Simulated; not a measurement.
# What other settings do to the phonons of GeF2 (model cell, started as rutile), part 3 of 3

Aim: a phonon run on GeF2 (model cell, started as rutile) at the usual settings, then tests of other inputs against it.

DFT PBE, scalar-relativistic, plane waves, PAW.

So far, highest frequency on the path or at a solved wavevector (cm⁻¹): step 3 (the dispersion) 390.

The structure was built from a prototype and need not be the compound's stable phase.

## 5. Test: spin polarisation on

The change under test: spin polarisation on. A non-magnetic cell should fall back to the same result. Against the base run the input also has no typed dielectric and Born tensors, no q mesh and Gaussian smearing of 0.05 eV.

input.yaml reads:

```yaml
crystal:
  lattice:
    - [5.2390464767, 0.0, 0.0]
    - [0.0, 5.2390464767, 0.0]
    - [0.0, 0.0, 3.5488479333]
  atoms:
    - { symbol: Ge, position: [0.0, 0.0, 0.0], spin: 1.0 }
    - { symbol: Ge, position: [0.5, 0.5, 0.5] }
    - { symbol: F, position: [0.3030272295, 0.3030272295, 0.0] }
    - { symbol: F, position: [0.6969727705, 0.6969727705, 0.0] }
    - { symbol: F, position: [0.8030272295, 0.1969727705, 0.5] }
    - { symbol: F, position: [0.1969727705, 0.8030272295, 0.5] }
kpoints:
  mp_grid: { grid: [4, 4, 8] }
hamiltonian:
  xc: pbe
scf:
  occupations: { method: gaussian, width: 0.05 }
output:
  eigenvalues: true
  populations: true
magnetization:
  spin_polarized: true
phonons:
  method: dfpt
```

The run is started by

```console
dft run input.yaml --threads 8 --pin off --max-ram 14336MiB --backend cpu --events-out ev --progress --plain --runs-dir out
```

Numbers of over 12 decimals in the logs are rounded to 6 here.

Output:

```text
zone centre: on kpoints.mp_grid the ground state, and the responses unless they are solved on pairs of k-points, stand on 50 of the mesh's 128 k-points, reduced under 2 symmetry operations, with k and −k counted as one. Each operation leaves every solved displacement unchanged or reverses it
[...]
Crystal: 6 atoms, lattice volume = 97.407 Å³
Basis set: ecut = 420 eV, 1915 PW (Γ), exchange–correlation on 72×72×48 points (8 copies of the dense FFT grid, shifted against one another)
Bands: 35, of which v1, the nominal top of the filled ones, is band 28 counted from 1 (27 counted from 0)
Symmetry: 8 space group operations
[...]
k-points: 35 of 128
[...]
Starting moments: Σ|m| = 1 μB on 1 of 6 sites
[...]
SCF 1 converged in 14 iterations: F = -11823.999783 eV  dr2 = 2.95e-10
[...]
Bands: 34, of which v1, the nominal top of the filled ones, is band 28 counted from 1 (27 counted from 0)
Symmetry: 16 space group operations
k-points: 50 of 128 (irreducible under 2 space group operations, time reversal used)
[...]
Stability of the state it starts from, as read at its close in the collinear treatment: not read negative (Ritz values of 1 − χ₀K, real part plus size of imaginary part, from 0.83 to 0.91, by its mixing steps under the symmetry group of the SCF that read it); its run was given moments
iter 1 solved again at ethr=2.11e-7 eV; its pass at ethr=3.10e-3 eV (dr2=1.18e-4 eV) is discarded
SCF iter   1: F=—  HF=-11823.999782 eV  |F-HF|=—  |Δ(HF+E_count)|=         —  Δρ=3.50e-7 (↑3.50e-7 ↓3.50e-7)  dr2=3.43e-10  dr2_m=0.00e0  M=0.000 μB ∫|m|=0.000 μB  β_m=0.30  ethr=2.11e-7  ⟨swp⟩=3.0  Hψ=10144  notcnv=0
eigensolver tolerance schedule: the retry pair's looser diagonalisation over-reported the residual by 344245.12 of it (diagonalisation noise at an unbounded share of the residual, at the tolerance the schedule requests for it); recorded, not acted on — ethr = c·dr2/N_el stays at c = 1.0e-1
[...]
spin=Collinear: Resta preconditioning applied to the charge; magnetization (m = ρ↑ − ρ↓) channel mixes plain (no charge-response kernel on spin).
SCF iter   2: F=—  HF=-11823.999783 eV  |F-HF|=—  |Δ(HF+E_count)|=   1.30e-7  Δρ=2.00e-7 (↑2.00e-7 ↓2.00e-7)  dr2=9.07e-11  dr2_m=0.00e0  M=0.000 μB ∫|m|=0.000 μB  β_m=0.27  ethr=1.00e-12  ⟨swp⟩=3.0  Hψ=4500  notcnv=0
[...]
SCF iter   6: F=-11823.999783 eV  HF=-11823.999783 eV  |F-HF|=5.46e-12  |Δ(HF+E_count)|=  9.09e-12  Δρ=5.81e-8 (↑5.81e-8 ↓5.81e-8)  dr2=6.17e-12  dr2_m=0.00e0  M=0.000 μB ∫|m|=0.000 μB  ethr=1.00e-12  ⟨swp⟩=3.0  Hψ=5700  notcnv=0
SCF 2 converged in 6 iterations: F = -11823.999783 eV  dr2 = 6.17e-12
[...]
SCF converged after 6 iterations
Magnetization: 0.0000 μB (28.0000 up, 28.0000 down)
Absolute magnetization: 0.0000 μB (∫|ρ↑−ρ↓|)
[...]
Per-site moments (μB) at R_I (Å): [(0.0, 0.926132), (0.0, 0.926132), (0.0, 0.926132), (0.0, 0.926132), (0.0, 0.926132), (0.0, 0.926132)]
Free energy (F): -11823.999783 eV
[...]
Internal energy: -11823.999783 eV  (E = F + TS)
E sigma→0 (E₀):  -11823.999783 eV
Fermi energy:    5.180184 eV
[...]
--- Band table (eV; the first three rows and the last of 100) ---
  k-point 0 ↑: bands = [... 24 lower, 0.5357, 0.5357, 0.8124, 3.5855, 6.6807, 6.6807, 9.3442, 9.8682, ... 2 higher]
  k-point 1 ↑: bands = [... 24 lower, 0.5177, 0.5797, 0.7730, 3.6408, 6.9965, 6.9965, 8.9662, 9.8610, ... 2 higher]
  k-point 2 ↑: bands = [... 24 lower, 0.4537, 0.6556, 1.4938, 3.6796, 7.7614, 7.7614, 8.3885, 9.5842, ... 2 higher]
  k-point 49 ↓: bands = [... 24 lower, 0.4925, 0.4925, 2.4900, 2.4900, 8.5352, 8.5352, 8.8052, 8.8052, ... 2 higher]
[...]
k mesh reduced under 2 symmetry operations, with k and −k counted as one. Each operation leaves every solved displacement unchanged or reverses it
  ASR residual: 1.060e-4 → 0.000e0 eV/Å²; symmetrization residual: 3.364e-6 eV/Å²
  ASR residual per site (eV/Å²): 2.04e-5 2.04e-5 1.06e-4 1.06e-4 1.06e-4 1.06e-4
[...]
non-analytic LO–TO correction: not included (Born effective charges unavailable; polar crystals: no LO–TO splitting at Γ)
--- Löwdin populations: 6 sites ---
  site symbol       q [e]    m [muB]
     0     Ge     12.9835     0.0000
     1     Ge     12.9835     0.0000
     2      F      7.4728     0.0000
     3      F      7.4728     0.0000
     4      F      7.4728     0.0000
     5      F      7.4728     0.0000
  spilling = 0.002528 (of n_electrons = 56.000000)
```

The job ended after 23 s (8 threads of Arm Neoverse V2, shared host; peak memory 1.2 GiB; 2.8 min of CPU time).

This step gave:

```yaml
gap_by_spin: 3.001, 3.001 eV
sum_rule_residual_before_enforcement: 1.06e-4 eV/Å²
```

Without the LO-TO term. Patterns of degenerate modes are one choice out of their space. The modes at Γ (shares of kinetic energy by element, %) (negative means imaginary):

| mode | frequency (cm⁻¹) | symmetry | Ge % | F % |
| --- | --- | --- | --- | --- |
| 1 | -192.4 | B1u | 31 | 69 |
| 2 | -176.6 | Eu | 15 | 85 |
| 3 | -176.6 | Eu | 15 | 85 |
| 4 | -116.7 | A2u | 34 | 66 |
| 5 | 0.0 | acoustic | 66 | 34 |
| 6 | 0.0 | acoustic | 66 | 34 |
| 7 | 0.0 | acoustic | 66 | 34 |
| 8 | 61.7 | B1g | 0 | 100 |
| 9 | 91.8 | B1u | 69 | 31 |
| 10 | 120.9 | Eu | 26 | 74 |
| 11 | 120.9 | Eu | 26 | 74 |
| 12 | 174.8 | A2g | 0 | 100 |
| 13 | 176.5 | Eg | 0 | 100 |
| 14 | 176.5 | Eg | 0 | 100 |
| 15 | 202.9 | Eu | 93 | 7 |
| 16 | 202.9 | Eu | 93 | 7 |
| 17 | 244.1 | A1g | 0 | 100 |
| 18 | 372.2 | B2g | 0 | 100 |

With spin polarisation on the modes at Γ move by less than 0.1 cm⁻¹.

## 6. What came out

```json
{
  "highest optical mode at the zone centre (no LO-TO term), base": "372 cm⁻¹",
  "lowest optical zone-centre mode, base": "-192 cm⁻¹",
  "highest optical mode at the zone centre (no LO-TO term), spin polarisation on": "372 cm⁻¹",
  "lowest optical zone-centre mode, spin polarisation on": "-192 cm⁻¹"
}
```

**Reading.** Of the tests that ran, the largest move (121.0 cm⁻¹) comes with a larger cell. With a larger cell the modes at Γ move by up to 121.0 cm⁻¹, and the result is not to be trusted. With spin polarisation on the modes at Γ move by less than 0.1 cm⁻¹. The base run itself has imaginary modes: it ran to its end, but the structure is not a minimum. The program warns that the interpolation holds no quadrupole term, so branches close to Γ can be off in this crystal. The starting cell was built on a prototype and not taken from a measurement, so the phase need not exist. These are harmonic frequencies at zero temperature: anharmonic shifts, linewidths and thermal expansion are left out.

[Logs are printed without paths, hosts, clocks, repeated set-up lines and the standing remarks that a program may print on its own settings, such as how far it seeks lower states.]

[Hosts, paths, dates, database ids (printed as entryN), source tags and the programs' standing remarks are cut or masked in the printed files.]
